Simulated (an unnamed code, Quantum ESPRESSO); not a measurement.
# hBN, 2 layers, AB stacking against a metal electrode, part 4 of 5

Aim: potential against charge for hBN, 2 layers, AB stacking facing a metal electrode, and the capacitance that follows.

Quantum ESPRESSO 7.5; plane-wave DFT, PBE, GBRV ultrasoft pseudopotentials; geometry by the unnamed code with PAW datasets.

So far. Step 8 (SCF with pw.x: charge 0.0328 e): The electrode's potential over the Fermi level goes from 8.541 to 11.306 eV, the far face's from 5.659 to 5.667 eV. Step 8 (SCF with pw.x: charge 0.0328 e): Gauss's law asks for a slope of 180.95 q/A = 1.090 eV/Å in the gap; the run gives 1.091.

## (10) Self-consistent run: between two electrodes with a field of 0.004 Ry/bohr

bc2 puts electrodes at both ends of the cell; esm_efield times the cell length sets the bias between them, and the slab stays neutral.

bc2.in

```
&control
  prefix = 'bc2'
  outdir = './out'
  pseudo_dir = './pseudo'
  calculation = 'scf'
  tprnfor = .true.
/
&system
  ibrav = 0
  nat = 4
  ntyp = 2
  ecutwfc = 40
  ecutrho = 200
  occupations = 'smearing'
  smearing = 'fd'
  degauss = 0.004
  assume_isolated = 'esm'
  esm_bc = 'bc2'
  esm_efield = 0.004
/
&electrons
  conv_thr = 1e-07
  mixing_beta = 0.4
  electron_maxstep = 120
  mixing_mode = 'local-TF'
/
ATOMIC_SPECIES
  N   14.0070  n_pbe_v1.2.uspp.F.UPF
  B   10.8100  b_pbe_v1.4.uspp.F.UPF
CELL_PARAMETERS angstrom
  2.50756605544801 -0.00000000000000 -0.00000000000000
  -1.25378302772401 2.17161590568552 0.00000000000000
  -0.00000000000000 0.00000000000000 19.30000000000000
ATOMIC_POSITIONS crystal
  N   0.666666666667 0.333333333333 -0.086713570033
  B   0.333333333333 0.666666666667 -0.086649856177
  N   0.000000000000 -0.000000000000 0.086713570033
  B   0.666666666667 0.333333333333 0.086604834335
K_POINTS automatic
  36 36 1 0 0 0
```

Launch:

```sh
OMP_NUM_THREADS=1 mpirun -n 4 pw.x -nk 4 -in bc2.in > bc2.out
```

What it wrote:

```text
[banner, memory and clock lines left out]
Program PWSCF v.7.5 starts
[citation notice left out]

[...]
Message from routine setup:
[...]
bravais-lattice index     =            0
     lattice parameter (alat)  =       4.7386  a.u.
     unit-cell volume          =     709.2336 (a.u.)^3
     number of atoms/cell      =            4
     number of atomic types    =            2
     number of electrons       =        16.00
     number of Kohn-Sham states=           12
     kinetic-energy cutoff     =      40.0000  Ry
     charge density cutoff     =     200.0000  Ry
     scf convergence threshold =      1.0E-07
     mixing beta               =       0.4000
     number of iterations used =            8  local-TF  mixing
     Exchange-correlation=  SLA  PW   PBX  PBC
                           (   1   4   3   4   0   0   0)

     Effective Screening Medium Method
     Boundary Conditions: Metal-Slab-Metal
     total charge in unit cell        =   0.0000
     field strength                   =   0.0040 Ry/a.u.
     grid points for fit at edges     =        4

[...]
PseudoPot. # 1 for N  read from file:
     ./pseudo/n_pbe_v1.2.uspp.F.UPF
     Pseudo is Ultrasoft + core correction, Zval =  5.0
     Generated by new atomic code, or converted to UPF format
     Using radial grid of  729 points,  4 beta functions with:
                l(1) =   0
                l(2) =   0
                l(3) =   1
                l(4) =   1
     Q(r) pseudized with  8 coefficients,  rinner =    0.900   0.900   0.900

     PseudoPot. # 2 for B  read from file:
     ./pseudo/b_pbe_v1.4.uspp.F.UPF
     Pseudo is Ultrasoft + core correction, Zval =  3.0
     Generated by new atomic code, or converted to UPF format
     Using radial grid of  781 points,  4 beta functions with:
                l(1) =   0
                l(2) =   0
                l(3) =   1
                l(4) =   1
     Q(r) pseudized with  8 coefficients,  rinner =    1.100   1.100   1.100

     atomic species   valence    mass     pseudopotential
     N                 5.00    14.00700     N ( 1.00)
     B                 3.00    10.81000     B ( 1.00)

      6 Sym. Ops. (no inversion) found

[...]
number of k points=   127  Fermi-Dirac smearing, width (Ry)=  0.0040

     Number of k-points >= 100: set verbosity='high' to print them.

     Dense  grid:    34041 G-vectors     FFT dimensions: (  24,  24, 180)

     Smooth grid:    24375 G-vectors     FFT dimensions: (  20,  20, 150)

     Initial potential from superposition of free atoms

     starting charge      15.9994, renormalised to      16.0000

     negative rho (up, down):  3.687E-05 0.000E+00
     Starting wfcs are   16 randomized atomic wfcs

     Self-consistent Calculation

     iteration #  1     ecut=    40.00 Ry     beta= 0.40
     Davidson diagonalization with overlap
     ethr =  1.00E-02,  avg # of iterations =  4.6

     total energy              =     -53.43871494 Ry
     estimated scf accuracy    <       0.60461851 Ry

     iteration #  2     ecut=    40.00 Ry     beta= 0.40
[...]
total energy              =     -53.34287159 Ry
     estimated scf accuracy    <       0.26821320 Ry

     iteration #  3     ecut=    40.00 Ry     beta= 0.40
[...]
total energy              =     -53.41591907 Ry
     estimated scf accuracy    <       0.03630082 Ry

     iteration #  4     ecut=    40.00 Ry     beta= 0.40
[...]
c_bands:  3 eigenvalues not converged
     c_bands:  2 eigenvalues not converged
     c_bands:  1 eigenvalues not converged
     c_bands:  2 eigenvalues not converged
     c_bands:  1 eigenvalues not converged
     c_bands:  2 eigenvalues not converged
     c_bands:  1 eigenvalues not converged
[...]
total energy              =     -53.45726896 Ry
     estimated scf accuracy    <       0.03538317 Ry

     iteration #  5     ecut=    40.00 Ry     beta= 0.40
[...]
total energy              =     -53.44389234 Ry
     estimated scf accuracy    <       0.04491341 Ry

     iteration #  6     ecut=    40.00 Ry     beta= 0.40
[...]
total energy              =     -53.45359994 Ry
     estimated scf accuracy    <       0.02809563 Ry

[...]
iteration # 21     ecut=    40.00 Ry     beta= 0.40
[...]
negative rho (up, down):  2.469E-04 0.000E+00

[...]
total energy              =     -53.44251733 Ry
     estimated scf accuracy    <       0.00000061 Ry

     iteration # 22     ecut=    40.00 Ry     beta= 0.40
[...]
negative rho (up, down):  2.505E-04 0.000E+00

[...]
total energy              =     -53.44252158 Ry
     estimated scf accuracy    <       0.00000256 Ry

     iteration # 23     ecut=    40.00 Ry     beta= 0.40
[...]
negative rho (up, down):  2.461E-04 0.000E+00

[...]
total energy              =     -53.44252504 Ry
     estimated scf accuracy    <       0.00000061 Ry

     iteration # 24     ecut=    40.00 Ry     beta= 0.40
[...]
negative rho (up, down):  2.515E-04 0.000E+00

[...]
End of self-consistent calculation

     Number of k-points >= 100: set verbosity='high' to print the bands.

     the Fermi energy is    -3.0260 ev

!    total energy              =     -53.44252412 Ry
     estimated scf accuracy    <          9.3E-09 Ry
     smearing contrib. (-TS)   =      -0.00000000 Ry
     internal energy E=F+TS    =     -53.44252412 Ry

     The total energy is F=E-TS. E is the sum of the following terms:
     one-electron contribution =   -2409.84346367 Ry
     hartree contribution      =    1207.61810458 Ry
     xc contribution           =     -16.94718968 Ry
     ewald contribution        =    1165.73002465 Ry

     convergence has been achieved in  24 iterations

     negative rho (up, down):  2.515E-04 0.000E+00

     Forces acting on atoms (cartesian axes, Ry/au):

     atom    1 type  1   force =     0.00000000    0.00000000   -0.00003254
     atom    2 type  2   force =     0.00000000    0.00000000   -0.00336145
     atom    3 type  1   force =     0.00000000    0.00000000    0.00264310
     atom    4 type  2   force =     0.00000000    0.00000000    0.00077320

     Total force =     0.004346     Total SCF correction =     0.000174

[...]
```

Numbers from this step:

- Fermi energy: -3.026 eV
- slope of the potential below: -0.1382 eV/Å
- vacuum line at the lower end of the cell, over the Fermi level: 5.011 eV
- slope of the potential above: -0.1382 eV/Å
- vacuum line at the upper end of the cell, over the Fermi level: 3.026 eV

Electrostatic potential energy of an electron; zero at the Fermi level, which the smearing puts inside the gap. The potential energy, planar mean by z:

```tsv
z (Å)	potential energy, planar mean (eV)
-9	4.92
-8	4.78
-7	4.64
-6	4.51
-5	4.37
-4	4.21
-3	3.39
-2	-16.7
-1	-2.67
0	3.54
1	-2.75
2	-16.7
3	3.21
4	3.78
5	3.67
6	3.53
7	3.39
8	3.25
9	3.12
```

The set field of 0.103 V/Å over 19.3 Å is a bias of 1.98 V; the two ends of the cell differ by 1.98 eV. The slope in the vacuum is 0.138 eV/Å in size, more than the set field, because the slab carries little of the drop.

## (11) Self-consistent run, with conv_thr = 0.0001

A sensitivity test on the input.

q3.w0.in

```
&control
  prefix = 'q3.w0'
  outdir = './out'
  pseudo_dir = './pseudo'
  calculation = 'scf'
  tprnfor = .true.
/
&system
  ibrav = 0
  nat = 4
  ntyp = 2
  ecutwfc = 40
  ecutrho = 200
  occupations = 'smearing'
  smearing = 'fd'
  degauss = 0.004
  assume_isolated = 'esm'
  esm_bc = 'bc3'
  tot_charge = 0.0082
/
&electrons
  conv_thr = 0.0001
  mixing_beta = 0.4
  electron_maxstep = 120
  mixing_mode = 'local-TF'
/
ATOMIC_SPECIES
  N   14.0070  n_pbe_v1.2.uspp.F.UPF
  B   10.8100  b_pbe_v1.4.uspp.F.UPF
CELL_PARAMETERS angstrom
  2.50756605544801 -0.00000000000000 -0.00000000000000
  -1.25378302772401 2.17161590568552 0.00000000000000
  -0.00000000000000 0.00000000000000 19.30000000000000
ATOMIC_POSITIONS crystal
  N   0.666666666667 0.333333333333 0.016913372972
  B   0.333333333333 0.666666666667 0.016977086828
  N   0.000000000000 -0.000000000000 0.190340513039
  B   0.666666666667 0.333333333333 0.190231777340
K_POINTS automatic
  36 36 1 0 0 0
```

Launch:

```sh
OMP_NUM_THREADS=1 mpirun -n 4 pw.x -nk 4 -in q3.w0.in > q3.w0.out
```

What it wrote:

```text
[banner, memory and clock lines left out]
Program PWSCF v.7.5 starts
[citation notice left out]

[...]
Message from routine setup:
[...]
bravais-lattice index     =            0
     lattice parameter (alat)  =       4.7386  a.u.
     unit-cell volume          =     709.2336 (a.u.)^3
     number of atoms/cell      =            4
     number of atomic types    =            2
     number of electrons       =        15.99
     number of Kohn-Sham states=           12
     kinetic-energy cutoff     =      40.0000  Ry
     charge density cutoff     =     200.0000  Ry
     scf convergence threshold =      1.0E-04
     mixing beta               =       0.4000
     number of iterations used =            8  local-TF  mixing
     Exchange-correlation=  SLA  PW   PBX  PBC
                           (   1   4   3   4   0   0   0)

     Effective Screening Medium Method
     Boundary Conditions: Vacuum-Slab-Metal
     total charge in unit cell        =   0.0082
     grid points for fit at edges     =        4

[...]
PseudoPot. # 1 for N  read from file:
     ./pseudo/n_pbe_v1.2.uspp.F.UPF
     Pseudo is Ultrasoft + core correction, Zval =  5.0
     Generated by new atomic code, or converted to UPF format
     Using radial grid of  729 points,  4 beta functions with:
                l(1) =   0
                l(2) =   0
                l(3) =   1
                l(4) =   1
     Q(r) pseudized with  8 coefficients,  rinner =    0.900   0.900   0.900

     PseudoPot. # 2 for B  read from file:
     ./pseudo/b_pbe_v1.4.uspp.F.UPF
     Pseudo is Ultrasoft + core correction, Zval =  3.0
     Generated by new atomic code, or converted to UPF format
     Using radial grid of  781 points,  4 beta functions with:
                l(1) =   0
                l(2) =   0
                l(3) =   1
                l(4) =   1
     Q(r) pseudized with  8 coefficients,  rinner =    1.100   1.100   1.100

     atomic species   valence    mass     pseudopotential
     N                 5.00    14.00700     N ( 1.00)
     B                 3.00    10.81000     B ( 1.00)

      6 Sym. Ops. (no inversion) found

[...]
number of k points=   127  Fermi-Dirac smearing, width (Ry)=  0.0040

     Number of k-points >= 100: set verbosity='high' to print them.

     Dense  grid:    34041 G-vectors     FFT dimensions: (  24,  24, 180)

     Smooth grid:    24375 G-vectors     FFT dimensions: (  20,  20, 150)

     Initial potential from superposition of free atoms

     starting charge      15.9994, renormalised to      15.9918

     negative rho (up, down):  3.677E-05 0.000E+00
     Starting wfcs are   16 randomized atomic wfcs

     Self-consistent Calculation

     iteration #  1     ecut=    40.00 Ry     beta= 0.40
     Davidson diagonalization with overlap
     ethr =  1.00E-02,  avg # of iterations =  4.5

     total energy              =     -53.43542767 Ry
     estimated scf accuracy    <       0.60911615 Ry

     iteration #  2     ecut=    40.00 Ry     beta= 0.40
[...]
total energy              =     -53.33921013 Ry
     estimated scf accuracy    <       0.27050860 Ry

     iteration #  3     ecut=    40.00 Ry     beta= 0.40
[...]
total energy              =     -53.41336840 Ry
     estimated scf accuracy    <       0.03681804 Ry

     iteration #  4     ecut=    40.00 Ry     beta= 0.40
[...]
c_bands:  1 eigenvalues not converged
     c_bands:  1 eigenvalues not converged
     c_bands:  1 eigenvalues not converged
     c_bands:  1 eigenvalues not converged
     c_bands:  1 eigenvalues not converged
     c_bands:  1 eigenvalues not converged
     c_bands:  1 eigenvalues not converged
     c_bands:  1 eigenvalues not converged
[...]
total energy              =     -53.45517804 Ry
     estimated scf accuracy    <       0.03500668 Ry

     iteration #  5     ecut=    40.00 Ry     beta= 0.40
[...]
c_bands:  1 eigenvalues not converged
     c_bands:  1 eigenvalues not converged
[...]
total energy              =     -53.44209581 Ry
     estimated scf accuracy    <       0.04600156 Ry

     iteration #  6     ecut=    40.00 Ry     beta= 0.40
[...]
total energy              =     -53.45233232 Ry
     estimated scf accuracy    <       0.02971385 Ry

[...]
iteration # 17     ecut=    40.00 Ry     beta= 0.40
[...]
c_bands:  2 eigenvalues not converged
     c_bands:  2 eigenvalues not converged
     c_bands:  1 eigenvalues not converged
     c_bands:  2 eigenvalues not converged
     c_bands:  2 eigenvalues not converged
     c_bands:  1 eigenvalues not converged
[...]
negative rho (up, down):  1.719E-03 0.000E+00

[...]
total energy              =     -53.43870998 Ry
     estimated scf accuracy    <       0.00028220 Ry

     iteration # 18     ecut=    40.00 Ry     beta= 0.40
[...]
c_bands:  2 eigenvalues not converged
     c_bands:  2 eigenvalues not converged
     c_bands:  2 eigenvalues not converged
     c_bands:  2 eigenvalues not converged
     c_bands:  1 eigenvalues not converged
     c_bands:  2 eigenvalues not converged
     c_bands:  2 eigenvalues not converged
     c_bands:  2 eigenvalues not converged
     c_bands:  2 eigenvalues not converged
     c_bands:  1 eigenvalues not converged
     c_bands:  2 eigenvalues not converged
     c_bands:  2 eigenvalues not converged
     c_bands:  2 eigenvalues not converged
     c_bands:  1 eigenvalues not converged
     c_bands:  1 eigenvalues not converged
     c_bands:  1 eigenvalues not converged
     c_bands:  1 eigenvalues not converged
     c_bands:  2 eigenvalues not converged
     c_bands:  1 eigenvalues not converged
     c_bands:  2 eigenvalues not converged
     c_bands:  2 eigenvalues not converged
     c_bands:  1 eigenvalues not converged
[...]
negative rho (up, down):  3.327E-04 0.000E+00

[...]
total energy              =     -53.43890358 Ry
     estimated scf accuracy    <       0.00012878 Ry

     iteration # 19     ecut=    40.00 Ry     beta= 0.40
[...]
c_bands:  2 eigenvalues not converged
     c_bands:  1 eigenvalues not converged
     c_bands:  1 eigenvalues not converged
     c_bands:  1 eigenvalues not converged
     c_bands:  1 eigenvalues not converged
     c_bands:  1 eigenvalues not converged
     c_bands:  1 eigenvalues not converged
     c_bands:  2 eigenvalues not converged
     c_bands:  1 eigenvalues not converged
     c_bands:  1 eigenvalues not converged
     c_bands:  1 eigenvalues not converged
     c_bands:  1 eigenvalues not converged
     c_bands:  1 eigenvalues not converged
     c_bands:  1 eigenvalues not converged
     c_bands:  1 eigenvalues not converged
     c_bands:  1 eigenvalues not converged
     c_bands:  1 eigenvalues not converged
     c_bands:  1 eigenvalues not converged
     c_bands:  2 eigenvalues not converged
     c_bands:  1 eigenvalues not converged
     c_bands:  1 eigenvalues not converged
     c_bands:  1 eigenvalues not converged
[...]
negative rho (up, down):  5.626E-04 0.000E+00

[...]
total energy              =     -53.43865943 Ry
     estimated scf accuracy    <       0.00016146 Ry

     iteration # 20     ecut=    40.00 Ry     beta= 0.40
[...]
c_bands:  1 eigenvalues not converged
     c_bands:  1 eigenvalues not converged
     c_bands:  2 eigenvalues not converged
     c_bands:  1 eigenvalues not converged
     c_bands:  1 eigenvalues not converged
     c_bands:  1 eigenvalues not converged
     c_bands:  1 eigenvalues not converged
     c_bands:  1 eigenvalues not converged
     c_bands:  1 eigenvalues not converged
     c_bands:  1 eigenvalues not converged
     c_bands:  2 eigenvalues not converged
     c_bands:  1 eigenvalues not converged
     c_bands:  2 eigenvalues not converged
     c_bands:  1 eigenvalues not converged
     c_bands:  1 eigenvalues not converged
     c_bands:  1 eigenvalues not converged
[...]
negative rho (up, down):  2.503E-04 0.000E+00

[...]
End of self-consistent calculation

     Number of k-points >= 100: set verbosity='high' to print the bands.

     the Fermi energy is    -7.1612 ev

!    total energy              =     -53.43852220 Ry
     estimated scf accuracy    <       0.00004735 Ry
     smearing contrib. (-TS)   =      -0.00010032 Ry
     internal energy E=F+TS    =     -53.43842189 Ry

     The total energy is F=E-TS. E is the sum of the following terms:
     one-electron contribution =   -4175.76307266 Ry
     hartree contribution      =    2089.16599020 Ry
     xc contribution           =     -16.93848665 Ry
     ewald contribution        =    2050.09714723 Ry

     convergence has been achieved in  20 iterations

     negative rho (up, down):  2.503E-04 0.000E+00

     Forces acting on atoms (cartesian axes, Ry/au):

     atom    1 type  1   force =     0.00000000    0.00000000   -0.00249171
     atom    2 type  2   force =     0.00000000    0.00000000   -0.00229648
     atom    3 type  1   force =     0.00000000    0.00000000   -0.00065299
     atom    4 type  2   force =     0.00000000    0.00000000    0.00390048

     Total force =     0.005208     Total SCF correction =     0.006689
     SCF correction compared to forces is large: reduce conv_thr to get better values

[...]
```

The changed values were drawn from a wide range, not chosen for quality; the comparison shows what they did here together.

Beside the run it was changed from:

```tsv
quantity	this run	unchanged run	difference
vacuum line at the upper end of the cell, over the Fermi level (eV)	7.161	7.144	0.017
vacuum line at the lower end of the cell, over the Fermi level (eV)	5.757	5.641	0.12
SCF iterations	20	15
```

This run starts from superposed atoms, the unchanged one from a saved density, so their iteration counts don't compare.

Levels move by up to 116 meV, so the change matters at the level of the results.

[end of part 4 of 5]

[Logs are printed without paths, hosts, clocks, repeated set-up lines and the standing remarks that a program may print on its own settings, such as how far it seeks lower states.]

[Hosts, paths, dates, database ids (printed as entryN), source tags and the programs' standing remarks are cut or masked in the printed files.]

[Maps of the electrostatic potential energy from the unnamed code leave out the sawtooth potential of an applied field or a dipole correction, so their vacuum need not be flat; planar profiles and work functions include it.]
